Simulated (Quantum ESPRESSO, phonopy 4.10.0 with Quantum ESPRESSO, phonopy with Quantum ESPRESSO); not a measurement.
# C, 3 layers: zone-centre modes from displaced atoms, part 3 of 3

Is this structure of C, 3 layers stable at the zone centre?

Quantum ESPRESSO 7.5; DFT PBEsol+D3(BJ), plane waves, GBRV ultrasoft pseudopotentials (first level; the others are named where they enter).

So far, highest optical zone-centre mode (no LO-TO term) (cm⁻¹): step 4 (force constants by phonopy, Quantum ESPRESSO PBEsol+D3(BJ) …) 1575; step 7 (PBE D3(BJ) GBRV ultrasoft, X PBE+D3(BJ)) 1552.

### 11. Force constants by phonopy, Quantum ESPRESSO PBEsol+D2 (own cell)

Level of this step: DFT PBEsol+D2, plane waves, GBRV ultrasoft pseudopotentials (phonopy 4.10.0 with Quantum ESPRESSO).

Contents of phonons.py:

```python
import numpy as np
import phonopy

ph = phonopy.load('phonopy_disp.yaml', produce_fc=False, is_nac=False)
f = np.load('forces.npy')
ph.forces = f - f.mean(axis=1, keepdims=True)
ph.produce_force_constants()
ph.symmetrize_force_constants()
ph.run_qpoints([[0, 0, 0]])
print('THz', np.round(ph.qpoints.frequencies[0], 3))
ph.set_irreps([0, 0, 0], degeneracy_tolerance=0.05)
ph.show_irreps()
```

The run is started by

```
python phonons.py
```

The log of the run:

```text
THz [ 0.     0.     0.     0.789  0.789  1.519  1.519  2.85   4.907 25.895
 26.149 26.179 46.875 46.875 46.889 46.889 47.775 47.775]

-------------------------------
  Irreducible representations
-------------------------------
q-point: [0. 0. 0.]
Point group: -6m2
Point group at q-point: -6m2

Original rotation matrices:

     1         2         3         4         5         6
 --------  --------  --------  --------  --------  --------
  1  0  0  -1  1  0   0 -1  0   1  0  0  -1  1  0   0 -1  0
  0  1  0  -1  0  0   1 -1  0   0  1  0  -1  0  0   1 -1  0
  0  0  1   0  0 -1   0  0  1   0  0 -1   0  0  1   0  0 -1

     7         8         9        10        11        12
 --------  --------  --------  --------  --------  --------
[...]
Transformation matrix:

 1.000 -0.000  0.000
-0.000  1.000  0.000
 0.000  0.000  1.000

Rotation matrices after transformation matrix:

     E        S3        C3        sgh       C3        S3
 --------  --------  --------  --------  --------  --------
[...]
C'2       sgv       C'2       sgv       C'2       sgv
 --------  --------  --------  --------  --------  --------
[...]
-1  0  0   1 -1  0   0  1  0  -1  0  0   1 -1  0   0  1  0
  0  0 -1   0  0  1   0  0 -1   0  0  1   0  0 -1   0  0  1

Character table:

  1 (  -0.000): Not found. Try adjusting tolerance value in IRREPS.
    ( 3,   0.0) ( 2, 180.0) ( 0,   0.0) ( 1,   0.0) ( 0,   0.0) ( 2, 180.0)
    ( 1, 180.0) ( 1,   0.0) ( 1, 180.0) ( 1,   0.0) ( 1, 180.0) ( 1,   0.0)

  4 (   0.789): E''
    ( 2,   0.0) ( 1,   0.0) ( 1, 180.0) ( 2, 180.0) ( 1, 180.0) ( 1,   0.0)
[...]
6 (   1.519): E'
[...]
8 (   2.850): A1'
[...]
9 (   4.907): A2''
[...]
10 (  25.895): A2''
[...]
11 (  26.149): Not found. Try adjusting tolerance value in IRREPS.
[...]
13 (  46.875): Not found. Try adjusting tolerance value in IRREPS.
[...]
17 (  47.775): E'
    ( 2,   0.0) ( 1, 180.0) ( 1, 180.0) ( 2,   0.0) ( 1, 180.0) ( 1, 180.0)
    ( 0,   0.0) ( 0,   0.0) ( 0,   0.0) ( 0,   0.0) ( 0,   0.0) ( 0,   0.0)
```

Numbers from this step:

```
highest optical zone-centre mode (no LO-TO term) : 1594 cm⁻¹
lowest optical zone-centre mode                  : 26.32 cm⁻¹
```

No LO-TO term; unit eigenvectors of the mass-weighted matrix. Modes at Γ:

```
mode  frequency (cm⁻¹)
   1               0.0
   2               0.0
   3               0.0
   4              26.3
   5              26.3
   6              50.7
   7              50.7
   8              95.0
   9             163.7
  10             863.8
  11             872.2
  12             873.2
  13            1563.6
  14            1563.6
  15            1564.0
  16            1564.0
  17            1593.6
  18            1593.6
```

The highest optical mode goes from 1575 cm⁻¹ in the first level to 1594 cm⁻¹, in a cell 0.2 % smaller, which alone would push it that way. The 6 lowest optical modes, in which whole layers slide or breathe, lie at 26, 51, 95 and 164 cm⁻¹.

### 12. Side by side: Quantum ESPRESSO PBEsol+D3(BJ) GBRV ultrasoft 45 (own cell) and Quantum ESPRESSO PBEsol+D2 GBRV ultrasoft 45 (own cell)

Modes are paired by rank here, not by symmetry.

Worked out from the results:

```
root-mean-square difference : 21.81 cm⁻¹
largest difference          : 61.41 cm⁻¹
```

The 12 of 15 modes that differ most. Frequencies side by side:

```
q (reciprocal lattice)  mode  Quantum ESPRESSO PBEsol+D3(BJ) GBRV ultrasoft 45 (own cell) (cm⁻¹)  Quantum ESPRESSO PBEsol+D2 GBRV ultrasoft 45 (own cell) (cm⁻¹)
                 0 0 0     4                                                               17.58                                                           26.32
                 0 0 0     5                                                               17.58                                                           26.32
                 0 0 0     6                                                                32.2                                                           50.66
                 0 0 0     7                                                                32.2                                                           50.66
                 0 0 0     8                                                               60.61                                                           95.05
                 0 0 0     9                                                               102.3                                                           163.7
                 0 0 0    13                                                                1551                                                            1564
                 0 0 0    14                                                                1551                                                            1564
                 0 0 0    15                                                                1552                                                            1564
                 0 0 0    16                                                                1552                                                            1564
                 0 0 0    17                                                                1575                                                            1594
                 0 0 0    18                                                                1575                                                            1594
```

The largest difference on the solved modes is 61.4 cm⁻¹, 3.9 % of the first level's highest frequency, between 102 and 164 cm⁻¹ as paired by rank.

### 13. All levels side by side

Results and cost are set side by side.

Optical modes at the zone centre, no LO-TO term; the CPU times of displaced-cell rows hold their relaxation where they had one. Levels:

```
                                                      level  volume (Å³/atom)  highest (cm⁻¹)  median (cm⁻¹)  lowest optical (cm⁻¹)  imaginary modes  CPU time (s)
Quantum ESPRESSO PBEsol+D3(BJ) GBRV ultrasoft 45 (own cell)             18.94            1575          875.2                   17.6                0          1264
   Quantum ESPRESSO PBE+D3(BJ) GBRV ultrasoft 45 (own cell)             19.04            1552          873.5                   15.1                0          1055
    Quantum ESPRESSO PBEsol+D2 GBRV ultrasoft 45 (own cell)              18.9            1594          872.2                   26.3                0          1070
```

The highest mode spans 1551.8 to 1593.6 cm⁻¹ over the rows.

### 14. Outcome

| Property | Result |
| --- | --- |
| space group after relaxation | P-6m2 |
| highest and lowest optical mode, Quantum ESPRESSO PBEsol+D3(BJ) GBRV ultrasoft 45 (own cell) | 1575 and 18 cm⁻¹ |
| highest and lowest optical mode, Quantum ESPRESSO PBE+D3(BJ) GBRV ultrasoft 45 (own cell) | 1552 and 15 cm⁻¹ |
| highest and lowest optical mode, Quantum ESPRESSO PBEsol+D2 GBRV ultrasoft 45 (own cell) | 1594 and 26 cm⁻¹ |
| highest optical zone-centre mode (no LO-TO term) (first level) | 1575 cm⁻¹ |

What this shows: With Quantum ESPRESSO PBEsol+D3(BJ) the optical modes of C at the zone centre run from 18 to 1575 cm⁻¹, so it is stable at Γ. Each in its own relaxed cell, Quantum ESPRESSO PBE+D3(BJ) GBRV ultrasoft 45 misses Quantum ESPRESSO PBEsol+D3(BJ) GBRV ultrasoft 45 by 0.89 %, and Quantum ESPRESSO PBEsol+D2 GBRV ultrasoft 45, the farthest, misses it by 1.4 % of its highest frequency (root mean square). The rigid-layer modes lie at 18, 32, 61 and 102 cm⁻¹ with PBEsol+D3(BJ); 15, 28, 57 and 97 cm⁻¹ with PBE+D3(BJ); 26, 51, 95 and 164 cm⁻¹ with PBEsol+D2. For D2 with PBEsol, pw.x's default scale, that of PBE, was used. Quantum ESPRESSO PBE+D3(BJ) GBRV ultrasoft 45 (own cell) and Quantum ESPRESSO PBEsol+D2 GBRV ultrasoft 45 (own cell) stand 2.0 % apart by the same measure. Where modes are paired by rank, a crossing of modes can hide larger changes than these shares show. No row of the table has an imaginary mode at the zone centre; other wavevectors were not solved. These are harmonic frequencies at zero temperature: anharmonic shifts and linewidths and thermal expansion are left out. The sheet is repeated along c with vacuum between and no cut of the Coulomb interaction. In a metal the frequencies hang on the k mesh and the smearing, most of all near Kohn anomalies. The slab follows the bulk's usual stacking. Volumes include the vacuum, so their changes are changes of area.

Measured cost of this study's runs, whether or not they are used above (Quantum ESPRESSO, C, 6 atoms, k-mesh 12×12×1), all on 8 threads of Arm Neoverse V2, shared host:

| run | level | supercell | wall time |
| --- | --- | --- | --- |
| relax cell and atoms | PBEsol+D3(BJ) | – | 1.7 min |
| forces on displaced supercells | PBEsol+D3(BJ) | 1×1×1 | 59 s |
| forces on displaced supercells | PBEsol+D2 | 1×1×1 | 61 s |

[Host names and launcher messages were left out of these logs when they were recorded.]

[Logs are printed without paths, hosts, clocks, repeated set-up lines and the standing remarks that a program may print on its own settings, such as how far it seeks lower states.]

[Hosts, paths, dates, database ids (printed as entryN), source tags and the programs' standing remarks are cut or masked in the printed files.]
